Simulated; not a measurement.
**Quasiparticle gap of SiGeH2 (chair-type functionalised monolayer)**

Wanted: the gap of SiGeH2 (chair-type functionalised monolayer) with a many-body correction, and the time that it takes.

Program: an electronic-structure code. Level of theory: PBE, then G0W0 on it, plane waves, PAW. Results are calculated unless marked as measured.

## 1. Starting point

The cell holds 4 atoms: 1 Si, 1 Ge and 2 H. Its edges and angles: a = 3.973 Å, b = 3.973 Å, c = 30.700 Å, α = 90.0°, β = 90.0°, γ = 120.0°. Vacuum lies along c.

The structure was relaxed with PBE. The runs that relaxed it are not among those shown. The Coulomb interaction is cut off across the vacuum.

## 2. Bands along the symmetry lines

Levels along a band path and on the mesh show where this functional puts the band edges.

This step: DFT, PBE, plane waves, PAW; PAW set soft_1.

Input file input.yaml:

```yaml
crystal:
  lattice:
    - [3.9728191049, 0.0, 0.0]
    - [-1.9864095525, 3.4405622695, 0.0]
    - [0.0, 0.0, 30.7]
  atoms:
    - { symbol: Si, position: [0.3333333333, 0.6666666667, 0.5125844937] }
    - { symbol: Ge, position: [0.6666666667, 0.3333333333, 0.4890252892] }
    - { symbol: H, position: [0.3333333333, 0.6666666667, 0.5614593608] }
    - { symbol: H, position: [0.6666666667, 0.3333333333, 0.4385406392] }
  periodic: [true, true, false]
kpoints:
  mp_grid: { grid: [6, 6, 1] }
  band_path:
    path:
      - [0, 0, 0]
      - [0.5, 0, 0]
      - [0.3333333333333, 0.3333333333333, 0]
      - [0, 0, 0]
    npoints: 10
hamiltonian:
  xc: pbe
  pseudopotentials: { kind: paw, paw: { folder: soft_1 } }
scf:
  occupations: { method: fermi_dirac, width: 0.02 }
  n_extra_bands: 5
output:
  eigenvalues: true
  write_density: true
  write_potential: true
  elf: true
  volumetric_format: npy
```

Command:

```console
dft run input.yaml --threads 4 --pin off --max-ram 17510MiB --backend cpu --events-out ev --progress --plain --runs-dir out
```

Numbers of over 12 decimals in the logs are rounded to 6 here.

Log:

```text
scf.n_extra_bands = 5 over 10 filled bands (N_el = 20.0): the run solves 15 bands
Engine: dft, x86_64-unknown-linux-gnu
Pseudopotentials: kind: paw
Pseudopotential: Si, paw, valence charge 4, recommended cutoff 420 eV (normal), soft_1/Si.paw
Pseudopotential: Ge, paw, valence charge 14, recommended cutoff 420 eV (normal), soft_1/Ge.paw
Pseudopotential: H, paw, valence charge 1, recommended cutoff 420 eV (normal), soft_1/H.paw
Functional definition: PBE
  parameter kappa = 0.804
  parameter beta = 0.066725
  exchange = pbe_x(kappa = kappa, mu = beta*pi^2/3)
  correlation = pbe_c(beta = beta)
Crystal: 4 atoms, lattice volume = 419.630 Å³
Basis set: ecut = 420 eV, 8251 PW (Γ)
Bands: 15, of which v1, the nominal top of the filled ones, is band 10 counted from 1 (9 counted from 0)
Symmetry: 6 space group operations
Space group: P3m1 (ITA 156), of the structure as read, at distance tolerance 7.5e-5 Å
k-points: 7 of 36 (time reversal used)
Non-local potential: Si, projectors of the file, l = 0: 2, l = 1: 2, l = 2: 1
Non-local potential: Ge, projectors of the file, l = 0: 2, l = 1: 2, l = 2: 3, l = 3: 1
Non-local potential: H, projectors of the file, l = 0: 2, l = 1: 1
PAW form: soft (Blöchl's): semilocal exchange-correlation on the pseudo side does not see the compensation charge
PAW one-centre angular grid: Si, 110 points (default); XC on 64 Gauss nodes
PAW one-centre angular grid: Ge, 590 points (default); XC on 64 Gauss nodes
PAW one-centre angular grid: H, 110 points (default); XC on 64 Gauss nodes
Initial density: superposition of atomic densities (neutral atoms: chi_scale 0, normalization atom)
Initial wavefunctions: pseudopotential atomic-orbital guess
Functional: x = pbe(κ = 0.804, μ = 0.219515), c = pbe(β = 0.066725)
SCF iter   1: F=—  HF=-4962.890571 eV  |F-HF|=—  |Δ(HF+E_count)|=         —  Δρ=2.40e-2  dr2=2.11e0  ethr=3.10e-3  ⟨swp⟩=11.6  Hψ=966  notcnv=0
preconditioner: auto → none  [insulator: Δε(μ)=1.937 eV  Ē_g=9.938 eV  σ=0.020 eV  W_gap=1.00  n_scr=16 (ndim 8)  ℏωp=5.7 eV  f_vac=0.780  D(μ)=0.00/eV (n_scr^D=0)  ε∞_Penn≈1.3]
SCF iter   2: F=—  HF=-4962.317121 eV  |F-HF|=—  |Δ(HF+E_count)|=   5.73e-1  Δρ=9.29e-3  dr2=3.07e-1  ethr=3.10e-3  ⟨swp⟩=3.1  Hψ=238  notcnv=0  defer=7
SCF iter   3: F=—  HF=-4962.257807 eV  |F-HF|=—  |Δ(HF+E_count)|=   5.93e-2  Δρ=1.87e-3  dr2=7.98e-2  ethr=1.53e-3  ⟨swp⟩=3.6  Hψ=212  notcnv=0  defer=7
SCF iter   4: F=—  HF=-4962.244722 eV  |F-HF|=—  |Δ(HF+E_count)|=   1.31e-2  Δρ=1.08e-3  dr2=1.44e-2  ethr=3.99e-4  ⟨swp⟩=4.0  Hψ=215  notcnv=0  defer=7
SCF iter   5: F=—  HF=-4962.242258 eV  |F-HF|=—  |Δ(HF+E_count)|=   2.46e-3  Δρ=4.45e-4  dr2=6.34e-4  ethr=7.18e-5  ⟨swp⟩=3.4  Hψ=195  notcnv=0  defer=7
SCF iter   6: F=—  HF=-4962.242288 eV  |F-HF|=—  |Δ(HF+E_count)|=   3.04e-5  Δρ=7.92e-5  dr2=1.44e-5  ethr=3.17e-6  ⟨swp⟩=3.1  Hψ=203  notcnv=0  defer=7
SCF iter   7: F=—  HF=-4962.242318 eV  |F-HF|=—  |Δ(HF+E_count)|=   2.97e-5  Δρ=2.20e-5  dr2=1.32e-6  ethr=7.22e-8  ⟨swp⟩=2.0  Hψ=172  notcnv=0  defer=7
SCF iter   8: F=-4962.242318 eV  HF=-4962.242318 eV  |F-HF|=1.31e-8  |Δ(HF+E_count)|=   4.69e-7  Δρ=4.27e-6  dr2=8.11e-8  ethr=5.00e-10  ⟨swp⟩=14.3  Hψ=705  notcnv=0
SCF 1 converged in 8 iterations: F = -4962.242318 eV  dr2 = 8.11e-8
  greatest PAW one-centre occupation: 0.998 electrons in one spin orbital (limit 2), on the Ge atom at site 1 (counted from 0), in its partial waves of l = 2
NSCF: frozen V_eff on 31 k-points
WARN: The output density's exchange-correlation potential varies sharply where the density is thin. Do not read a vacuum level from v_tot or v_xc, or from such a field of the output density. On a cell that repeats whose density bears no net charge and no dipole along the vacuum's axis use v_es (v_loc + v_h of the components); under efield.dipole_correction with no amplitude use v_es + v_field, which holds any externa [...]
SCF converged after 8 iterations
Free energy (F): -4962.242318 eV
Harris-Foulkes:  -4962.242318 eV  (|F-HF|=1.31e-8)
Internal energy: -4962.242318 eV  (E = F + TS)
E sigma→0 (E₀):  -4962.242318 eV
Fermi energy:    -4.147831 eV
--- Per-component energies (eV) ---
  E_band       = -383.623453
  E_kinetic    = 158.703880
  E_local      = -20404.773512  (includes V_loc(G=0)·N_el)
  E_nonlocal   = 242.688756
  E_hartree    = 10025.386793
  E_xc         = -144.628222
  E_vxc        = -134.091266  (∫ρ·V_xc dr)
  E_paw        = -2527.399488  (= ΣΔE_a)
  E_vpaw       = -296.933706  (= ΣTr[D̂ρ^β])
  E_aug_tail   = -0.001864  (compensation charges beyond the density's cutoff)
  E_ewald      = 7687.781339
  E_smearing   = -0.000000  (= −TS)
  E_closure    = 0.000000  (closes the sum)
  Σ components = -4962.242318   (vs F -4962.242318, Δ=0.00e0)
--- Band table (eV; the first three rows and the last of 7) ---
  k-point 0: bands = [... 6 lower, -10.9944, -7.5102, -5.0521, -5.0521, -3.2574, -1.0955 (-1.0955°), -1.0178, -1.0178, ... 1 higher]
  k-point 1: bands = [... 6 lower, -10.9860, -7.5323, -6.8911, -5.5568, -2.3327, -0.9056 (-0.9055°), -0.6387 (-0.6387°), -0.0532, ... 1 higher]
  k-point 2: bands = [... 6 lower, -11.4157, -8.4338, -7.6215, -6.2499, -2.7956, -0.7461, -0.3492 (-0.3491°), 0.7241, ... 1 higher]
  k-point 6: bands = [... 6 lower, -12.5898, -8.3111, -8.0960, -7.9758, -0.8190, -0.4711, -0.1949, 1.6854, ... 1 higher]
  ° read free of the cell's end (the report's vacuum.weakly_bound_levels)
```

Elapsed: 1.5 s, on 4 threads of AMD EPYC 9R45, shared host; peak memory 0.61 GiB.

Numbers from this step:

```
filled bands                    : 10
gap                             : 1.795 eV
valence top at                  : Γ
conduction bottom at            : Γ
least direct gap                : 1.795 eV
cell height                     : 30.7 Å
thickness between outer atoms   : 3.774 Å
ionisation potential (top face) : 5.035 eV
electron affinity (top face)    : 3.240 eV
```

Over mesh and path the gap is 1.795 eV, direct, at k = Γ. The program's warnings for this run: xc potential rough in thin density.

Electronic bands along the path, in eV, zero at the top of the highest nominally filled band:

| point | band 7 | band 8 | band 9 | band 10 | band 11 | band 12 | band 13 | band 14 |
| --- | --- | --- | --- | --- | --- | --- | --- | --- |
| Γ | -5.94 | -2.46 | 0.00 | 0.00 | 1.79 | 3.96 | 4.03 | 4.03 |
| halfway | -6.03 | -2.83 | -2.47 | -0.89 | 2.48 | 4.44 | 4.65 | 5.60 |
| M | -7.17 | -3.58 | -2.73 | -1.47 | 2.12 | 3.80 | 4.72 | 6.52 |
| halfway | -7.26 | -3.46 | -2.78 | -2.41 | 3.73 | 4.08 | 4.80 | 5.35 |
| K | -7.54 | -3.26 | -3.04 | -2.92 | 4.23 | 4.58 | 4.86 | 6.74 |
| halfway | -6.13 | -2.94 | -2.58 | -1.55 | 3.87 | 3.97 | 4.73 | 5.25 |
| Γ | -5.94 | -2.46 | 0.00 | 0.00 | 1.79 | 3.96 | 4.03 | 4.03 |

The electronic bands as a text plot (rows in eV, shown from -8.0 to 4.6 only):

```
    4.3 |+++++++++++++++           +++++++++++++++++  +++++++++++
    3.8 |+++++          +++++++++++++             +++++++++++++++
    3.3 |                         +                      ++
    2.7 |   ++++++              ++                         ++
    2.2 | ++      ++++++++++++++                             +++
    1.7 |+                                                      +
    1.2 |
    0.6 |
    0.1 |***                                                 ****
   -0.4 | ********                                         *****
   -0.9 |   **    ****                                *******
   -1.5 |     **      **********                    **
   -2.0 |       **              ***               **     **
   -2.5 |****************************        ********************
   -3.0 |         ****             *******************
   -3.5 |             ******************
   -4.1 |
   -4.6 |
   -5.1 |
   -5.6 |
   -6.2 |*************                            ***************
   -6.7 |             ****                     ***
   -7.2 |                 **************   ****
   -7.7 |                               ***
         Γ                   M           K                      Γ
```

Valence density in the ca plane at fractional y = 0.333, with atoms of Ge and H within 0.2 Å of it. It is the smooth field of the valence electrons, not physical close to the nuclei.

Ten steps, logarithmic in the rise over the least value, from '0' (0 e/Å³) to '9' (28 e/Å³), each cell a mean:
```
00000000000000000000001111110000000000000000
00000000000000000001112343210000000000000000
00000000000000000002323798310000000000000000
00000000000000000002333798410000000000000000
00000000000000000001112354210000000000000000
00000000000000000000001122110000000000000000
00000000000000000000000011110000000000000000
00000000000000000000000001100000000000000000
00000000000000000000000001100000000000000000
00000000000000000000000011110000000000000000
```
Columns run along c (16.0 Å, from fractional 0.20 to 0.72 of the cell), rows up along a (4.0 Å). Atoms in or near the plane, at fractional coordinates: Ge at (0.49, 0.67), H at (0.44, 0.67).

Electrostatic potential energy in the ca plane at fractional y = 0.333, with atoms of Ge and H within 0.2 Å of it. With pseudopotentials it is smooth inside the atoms' cores, unlike the true potential.

Ten even steps from '0' (-24 eV) to '9' (0 eV), each cell a mean:
```
99999999999999999997645789999999999999999999
99999999999999998874000378999999999999999999
99999999999999983031000058999999999999999999
99999999999999983020000058999999999999999999
99999999999999998773000278999999999999999999
99999999999999999987534689999999999999999999
99999999999999999999877788999999999999999999
99999999999999999999987778999999999999999999
99999999999999999999987778999999999999999999
99999999999999999999887788999999999999999999
```
Columns run along c (16.0 Å, from fractional 0.24 to 0.76 of the cell; values clipped at the 3rd and 97th percentile), rows up along a (4.0 Å). Atoms in or near the plane, at fractional coordinates: Ge at (0.49, 0.67), H at (0.44, 0.67).

## 3. One-shot GW

G0W0 replaces the xc potential by a self-energy built once from the orbitals of the start. Levels are corrected in the window of bands that the input names, at points of the mesh.

This step: G0W0 on PBE, plane waves, PAW; PAW set soft_1.

input.yaml, the sections that differ from step 2:

```yaml
kpoints:
  mp_grid: { grid: [6, 6, 1] }
scf:
  occupations: { method: fixed }
  convergence: { dr2_threshold: 1.0e-10 }
gw:
  n_empty_bands: 813
  ecut_chi: 90.0
  qp_bands: [v2, c2]
  qp_kpoints: band_edges
  screening: { model: contour_deformation }
# crystal, hamiltonian: as in step 2
# output: removed
```

Log:

```text
[...]
Crystal: 4 atoms, lattice volume = 419.630 Å³
Basis set: ecut = 420 eV, 8251 PW (Γ)
Bands: 14, of which v1, the nominal top of the filled ones, is band 10 counted from 1 (9 counted from 0)
Symmetry: 6 space group operations
[...]
k-points: 7 of 36 (time reversal used)
[...]
SCF iter   1: F=—  HF=-4962.890785 eV  |F-HF|=—  |Δ(HF+E_count)|=         —  Δρ=2.40e-2  dr2=2.10e0  ethr=3.10e-3  ⟨swp⟩=6.9  Hψ=603  notcnv=0  defer=13
[...]
SCF iter  11: F=-4962.242318 eV  HF=-4962.242318 eV  |F-HF|=3.27e-11  |Δ(HF+E_count)|=  1.40e-10  Δρ=6.25e-8  dr2=1.60e-11  ethr=1.00e-12  ⟨swp⟩=11.1  Hψ=603  notcnv=0
SCF 1 converged in 11 iterations: F = -4962.242318 eV  dr2 = 1.60e-11
[...]
NSCF: frozen V_eff on 7 k-points
G₀W₀ screening: q 1/7
[... further progress lines ...]
SCF converged after 11 iterations
Free energy (F): -4962.242318 eV
[...]
Internal energy: -4962.242318 eV  (E = F + TS)
E sigma→0 (E₀):  -4962.242318 eV
Fermi energy:    -5.052455 eV
[...]
--- Band table (eV; the first three rows and the last of 7) ---
  k-point 0: bands = [... 6 lower, -10.9948, -7.5105, -5.0525, -5.0525, -3.2576, -1.0956, -1.0181, -1.0181]
  k-point 1: bands = [... 6 lower, -10.9864, -7.5326, -6.8914, -5.5571, -2.3330, -0.9057 (-0.9057°), -0.6389, -0.0536]
  k-point 2: bands = [... 6 lower, -11.4161, -8.4341, -7.6218, -6.2503, -2.7958, -0.7463, -0.3494, 0.7240]
  k-point 6: bands = [... 6 lower, -12.5901, -8.3114, -8.0963, -7.9761, -0.8192, -0.4714, -0.1951, 1.6851]
  ° read free of the cell's end (the report's vacuum.weakly_bound_levels)
--- G₀W₀: contour deformation, 6 samples at zero and on the imaginary axis and 2 off it, 36 q-points, 813 empty bands' worth ---
  eigenvalues of the whole cell's RPA ε∞ on this k-mesh (on a slab, of 1 + 4πα/V) = 1.1135, 2.6775, 2.6775; static W/v taken at q = 0 is 0.582479
  bands read: the sum over 823 bands ends inside a degenerate multiplet in 1 slot, whose members it reads at an even weight; the widest, k=0: bands 823 to 824 (counted from 1) at 1/2 each
  gw.qp_kpoints: band_edges: 5 of 7 stored k-points solved, in 1 pass; an edge of the gap read off the rows below is read off those points alone
    valence top: of the k-points left out ik 5 came nearest to being solved in a further pass, in band 10 (counted from 1, as in the quasiparticle table): it holds the edge there only if its correction is more favourable than any solved in that band by at least 2.298 eV; those differ by 0.071 eV
    conduction bottom: of the k-points left out ik 5 came nearest to being solved in a further pass, in band 11 (counted from 1, as in the quasiparticle table): it holds the edge there only if its correction is more favourable than any solved in that band by at least 1.783 eV; those differ by 0.110 eV
    ik  band        ε_KS         Σx   Σc(E_QP)       V_xc       Z   E_QP_lin       E_QP  E_QP is
     0     9     -5.0525   -15.0437     0.7902   -13.4893  0.7332    -5.8407    -5.8167  root
     0    10     -5.0525   -15.0437     0.7902   -13.4893  0.7332    -5.8407    -5.8167  root
     0    11     -3.2576    -9.1060    -3.2573   -12.9509  0.7419    -2.6570    -2.6701  root
     0    12     -1.0956    -2.7752    -2.3991    -5.6899  0.8024    -0.5702    -0.5801  root
     1     9     -6.8914   -14.9098     1.4096   -12.6969  0.7117    -7.7274    -7.6947  root
     1    10     -5.5571   -14.8642     0.9490   -13.1325  0.7284    -6.3670    -6.3399  root
     1    11     -2.3330    -7.6512    -3.4738   -11.6677  0.7384    -1.7783    -1.7902  root
     1    12     -0.9057    -4.4556    -3.0338    -8.0541  0.7650    -0.3275    -0.3411  root
     2     9     -7.6218   -16.0874     2.4647   -12.4665  0.7085    -8.8595    -8.7780  root
     2    10     -6.2503   -14.8841     1.2615   -12.8011  0.7207    -7.1035    -7.0717  root
     2    11     -2.7958    -7.0149    -3.3634   -10.8669  0.7443    -2.2979    -2.3073  root
     2    12     -0.7463    -4.1179    -3.3241    -7.9683  0.7567    -0.2114    -0.2202  root
     3     9     -7.7779   -15.9926     2.4743   -12.3719  0.7060    -9.0039    -8.9243  root
     3    10     -6.5189   -14.9230     1.3891   -12.6982  0.7179    -7.3883    -7.3547  root
     3    11     -2.9287    -7.1750    -3.3583   -11.0113  0.7433    -2.4421    -2.4508  root
     3    12     -1.2537    -4.3288    -3.3505    -8.1933  0.7582    -0.7281    -0.7398  root
     4     9     -7.6373   -16.0452     2.4736   -12.4143  0.7080    -8.8765    -8.7946  root
     4    10     -6.6040   -14.4900     1.3290   -12.3281  0.7170    -7.4716    -7.4369  root
     4    11     -1.1861    -6.0695    -3.5698   -10.1954  0.7418    -0.6160    -0.6299  root
     4    12     -1.0833    -6.5737    -3.6981   -10.8162  0.7303    -0.5254    -0.5388  root
```

It took 3.6 min on 4 threads; peak memory 11 GiB; 14 min of CPU time.

This step gave:

```
bands summed                                    : 823
plane waves in the screening matrix             : 785
q-points in the mesh                            : 36
G0W0 gap over the corrected points              : 3.147 eV
k of the valence top                            : 0, 0, 0
k of the conduction bottom                      : 0, 0, 0
starting gap on the mesh                        : 1.795 eV
Z at the valence top                            : 0.7332
Z at the conduction bottom                      : 0.7419
least direct G0W0 gap over the corrected points : 3.147 eV
```

Over 5 of 7 irreducible mesh points the G0W0 gap is 3.147 eV, direct, at k = Γ. The PBE gap of this run on the mesh is 1.795 eV. The two states that bound the G0W0 gap lie that far apart at the start, so the correction of the gap is 3.147 − 1.795 = +1.352 eV.

Labels follow the order of the start: v1 is the top filled band, c1 the lowest empty one; levels that stay degenerate share a row, the window can cut a multiplet, doubted levels are not marked in this list, bands outside the window were not corrected, and the list may be a part of the corrected levels. Levels before and after the correction, in eV, zero at the valence-band top of each column:

|  | conduction bottom | valence top |
| --- | --- | --- |
| Kohn-Sham | 1.79 | 0.00 |
| G0W0 | 3.15 | 0.00 |

```csv
,level,occupation,energy (eV)
Kohn-Sham,Γ v2-v1,2,0.000
Kohn-Sham,Γ c1,0,1.795
Kohn-Sham,Γ c2,0,3.957
G0W0,Γ v2-v1,2,0.000
G0W0,Γ c1,0,3.147
G0W0,Γ c2,0,5.237
```

The parts of the quasiparticle energy for the two states that bound the G0W0 gap, in eV on the run's own scale (QP = start + Σx + Σc − Vxc, with Σc at the quasiparticle energy):

```csv
edge,k,band,start,Σx,Σc,Vxc,Z,QP
valence top,Γ,9,−5.053,−15.044,0.790,−13.489,0.733,−5.817
conduction bottom,Γ,11,−3.258,−9.106,−3.257,−12.951,0.742,−2.670
```

(Part 1 of 2 ends here.)

[Paths, hosts, dates, memory and timing lines, banners, echoed tables and standing remarks are left out of the program output.]

[Logs are printed without paths, hosts, clocks, repeated set-up lines and the standing remarks that a program may print on its own settings, such as how far it seeks lower states.]

[Runs of the session that timed out or met a known fault of the program may be left out.]

[Cells called generated may have been cut or substituted from an entry of the Crystallography Open Database or the Materials Project.]

[Hosts, paths, dates, database ids (printed as entryN), source tags and the programs' standing remarks are cut or masked in the printed files.]
